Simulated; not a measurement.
# Band gap of SnSe2/SnSe2 (1T multilayer) from density functionals to GW, part 2 of 2

Wanted: a ladder of band gaps for SnSe2/SnSe2 (1T multilayer), cheapest first.

Density functionals, hybrids and G0W0, plane waves, PAW. Known limits of the many-body steps: not at the basis limit; coarse mesh for a sheet; no spin-orbit coupling.

So far. Step 3 (PBE+SOC on the 6×6×1 mesh): The gap stands −0.02 eV against PBE. Step 4 (HSE06 on the 6×6×1 mesh): The gap stands +0.63 eV against PBE.

In doubt: masses and optical values from hybrid runs of this build are listed as unsure (step 6), which bears on the screening that GW takes from such a start.

## (5) G0W0@PBE, 6×6×1 mesh, 704 empty bands, screening to 70 eV, PAW set soft_1 files

Now the one-shot GW correction: screening in the RPA, then the self-energy of the levels asked for. This step takes PAW set soft_1 files.

This step: G0W0 on PBE, plane waves, PAW; PAW set soft_1.

Contents of input.yaml:

```yaml
crystal:
  lattice:
    - [3.8393244952, 0.0, 0.0]
    - [-1.9196622476, 3.3249525462, 0.0]
    - [0.0, 0.0, 41.5]
  atoms:
    - { symbol: Sn, position: [0.0, 0.0, 0.4280748414] }
    - { symbol: Se, position: [0.3333333333, 0.6666666667, 0.4664791567] }
    - { symbol: Se, position: [0.6666666667, 0.3333333333, 0.3896829254] }
    - { symbol: Sn, position: [0.0, 0.0, 0.5719251586] }
    - { symbol: Se, position: [0.3333333333, 0.6666666667, 0.6103170746] }
    - { symbol: Se, position: [0.6666666667, 0.3333333333, 0.5335208433] }
  periodic: [true, true, false]
kpoints:
  mp_grid: { grid: [6, 6, 1] }
hamiltonian:
  xc: pbe
  pseudopotentials: { kind: paw, paw: { folder: soft_1 } }
scf:
  occupations: { method: fixed }
  convergence: { dr2_threshold: 1.0e-10 }
gw:
  n_empty_bands: 704
  ecut_chi: 70.0
  qp_bands: [v2, c2]
  qp_kpoints: band_edges
  screening: { model: contour_deformation }
```

Command:

```console
$ dft run input.yaml --threads 3 --pin off --max-ram 92160MiB --backend cuda --events-out ev --progress --plain --runs-dir out --devices 1 --max-vram 13GiB
```

Numbers of over 12 decimals in the logs are rounded to 6 here.

What it wrote:

```text
GPUs: using 1 of 1 available (devices: 1).
[...]
GPU FFT provider: cuFFT
GPU libraries: cuBLAS 13.8.2, cuFFT 12.4.0, cuSOLVER 12.3.4
Crystal: 6 atoms, lattice volume = 529.771 Å³
Basis set: ecut = 420 eV, 10339 PW (Γ)
Bands: 56, of which v1, the nominal top of the filled ones, is band 46 counted from 1 (45 counted from 0)
Symmetry: 12 space group operations
[...]
k-points: 7 of 36
[...]
1    48     -3.6410   -12.0205    -3.1983   -15.6942  0.7191    -3.1574    -3.1657  root
[...]
6    45     -6.4693   -17.0475     1.9200   -14.7540  0.7002    -6.8502    -6.8427  root
     6    46     -6.4693   -17.0475     1.9200   -14.7540  0.7002    -6.8502    -6.8427  root
     6    47     -4.6051   -10.8723    -2.9119   -14.1638  0.7332    -4.2206    -4.2256  root
     6    48     -3.8526   -11.4821    -3.3289   -15.2713  0.7087    -3.3804    -3.3923  root
[key lines of the parts left out:]
SCF converged after 13 iterations
Free energy (F): -33926.883043 eV
Fermi energy:    -5.942849 eV
```

It took 59 s on 1 × NVIDIA H100 80GB HBM3 (shared by 6 runs) with 3 threads of AMD EPYC 7R13 (Zen 3), shared host; peak memory 2.8 GiB; 91 s of CPU time.

This step gave:

| Property | Result |
| --- | --- |
| bands summed | 750 |
| plane waves in the screening matrix | 747 |
| G0W0 gap on the mesh | 1.318 eV |
| k of the valence top | 0, 0.1667, 0 |
| k of the conduction bottom | 0, -0.5, 0 |
| starting gap on the mesh | 0.6673 eV |
| least direct G0W0 gap on the computed points | 1.609 eV |

The gap on the mesh goes from 0.67 eV to 1.32 eV, a correction of +0.65 eV. Between the two edge states, bare exchange in place of the xc potential would open the gap by 4.95 eV, and correlation takes back 4.30 eV.

## (6) G0W0@HSE06, 6×6×1 mesh, 327 empty bands, screening to 42 eV, PAW set soft_1 files

One-shot GW remembers its start. Another functional's orbitals and levels show by how much. Bands and cutoff are not those of the step before, so part of the change comes from them.

This step: G0W0 on HSE06, plane waves, PAW; PAW set soft_1.

Edit input.yaml of step 5 so:

```diff
@@ -16,3 +16,3 @@
 hamiltonian:
-  xc: pbe
+  xc: hse06
   pseudopotentials: { kind: paw, paw: { folder: soft_1 } }
@@ -20,6 +20,5 @@
   occupations: { method: fixed }
-  convergence: { dr2_threshold: 1.0e-10 }
 gw:
-  n_empty_bands: 704
-  ecut_chi: 70.0
+  n_empty_bands: 327
+  ecut_chi: 42
   qp_bands: [v2, c2]
```

What it wrote:

```text
GPUs: using 1 of 1 available (devices: 1).
[...]
GPU FFT provider: cuFFT
GPU libraries: cuBLAS 13.8.2, cuFFT 12.4.0, cuSOLVER 12.3.4
Crystal: 6 atoms, lattice volume = 529.771 Å³
Basis set: ecut = 420 eV, 10339 PW (Γ)
Bands: 56, of which v1, the nominal top of the filled ones, is band 46 counted from 1 (45 counted from 0)
Symmetry: 12 space group operations
[...]
k-points: 7 of 36
[...]
1    47     -3.7503   -11.3705    -2.7589   -14.8360  0.7763    -3.0318    -3.0438  root
     1    48     -3.4140   -11.6698    -2.8590   -15.2628  0.7699    -2.6656    -2.6801  root
[...]
6    45     -7.0714   -17.0827     1.9648   -15.2841  0.7529    -6.9058    -6.9051  root
     6    46     -7.0714   -17.0827     1.9648   -15.2841  0.7529    -6.9058    -6.9051  root
     6    47     -4.4573   -10.5079    -2.6365   -13.7781  0.7795    -3.8160    -3.8236  root
     6    48     -3.6192   -11.1592    -2.9394   -14.8047  0.7629    -2.8974    -2.9132  root
[key lines of the parts left out:]
Free energy (F): -33941.105770 eV
Fermi energy:    -6.477675 eV
```

Elapsed: 90 s, on 1 × NVIDIA H100 80GB HBM3 (shared by 6 runs) with 3 threads; peak memory 2.6 GiB; 2 min of CPU time.

This step gave:

```yaml
bands_summed: 373
plane_waves_in_the_screening_matrix: 307
g0w0_gap_on_the_mesh: 1.691 eV
k_of_the_valence_top: 0, 0.1667, 0
k_of_the_conduction_bottom: 0, -0.5, 0
starting_gap_on_the_mesh: 1.293 eV
least_direct_g0w0_gap_on_the_computed_points: 2.014 eV
```

Against the run with 6×6×1 mesh, 704 empty bands, screening to 70 eV, PAW set soft_1 files on PBE, the gap moves by +0.37 eV, while the start moved by +0.63 eV.

## (7) The ladder

Times are wall times on 1 × NVIDIA H100 80GB HBM3 (shared by 6 runs) with 3 threads of AMD EPYC 7R13 (Zen 3), shared host, good to a factor of about two. G0W0 rows are gaps on the mesh, lowered by the amount that the mesh misses the start's edges, a rough step that assumes the same correction there, and left as they are where G0W0 moved an edge. Each GW time includes its own self-consistent start, and the row with a band path holds that path's cost.

| level | mesh | empty bands, cutoff | gap (eV) | least direct gap (eV) | time |
| --- | --- | --- | --- | --- | --- |
| PBE | 6×6×1 | - | 0.66 | 0.93 | 12 s |
| PBE+SOC | 6×6×1 | - | 0.65 | 0.94 | 10 s |
| HSE06 | 6×6×1 | - | 1.29 | 1.59 | 47 s |
| G0W0@PBE | 6×6×1 | 704, 70 eV | 1.31 | - | 59 s |
| G0W0@HSE06 | 6×6×1 | 327, 42 eV | 1.69 | - | 90 s |

## (8) Outcome

| Item | Value |
| --- | --- |
| PBE | 0.66 eV |
| PBE+SOC | 0.65 eV |
| HSE06 | 1.29 eV |
| G0W0@PBE | 1.31 eV (750 bands) |
| G0W0@HSE06 | 1.69 eV (373 bands) |
| how G0W0 is read | gap on the mesh, lowered by the amount that the mesh misses the start's edges, a rough step that assumes the same correction there |
| known limits | not at the basis limit; coarse mesh for a sheet; no spin-orbit coupling |

The lowest rung within 0.25 eV of G0W0@PBE is HSE06 (1.29 eV), though that yardstick moves with the start of G0W0. Of the functionals, HSE06 lies nearest G0W0@PBE (−0.02 eV). The G0W0 values span 0.37 eV over their starting points, which themselves span 0.63 eV; the highest and lowest are at different counts of bands, so the spread is not like for like. Spin-orbit coupling changes the PBE gap by −0.02 eV; only rows marked SOC hold it. The G0W0 rows differ in bands and cutoff, so their differences hold a basis part of either sign. Bands and cutoff are finite, so the gap is not at the basis limit. The miss can reach some tenths of an eV and take either sign; the mesh is an error of its own. The mesh in the plane is coarse for a sheet; gap and any exciton binding can still move on denser ones.

[Paths, hosts, dates, memory and timing lines, banners, echoed tables and standing remarks are left out of the program output.]

[Logs are printed without paths, hosts, clocks, repeated set-up lines and the standing remarks that a program may print on its own settings, such as how far it seeks lower states.]

[Runs of the session that timed out or met a known fault of the program may be left out.]

[Cells called generated may have been cut or substituted from an entry of the Crystallography Open Database or the Materials Project.]

[Hosts, paths, dates, database ids (printed as entryN), source tags and the programs' standing remarks are cut or masked in the printed files.]
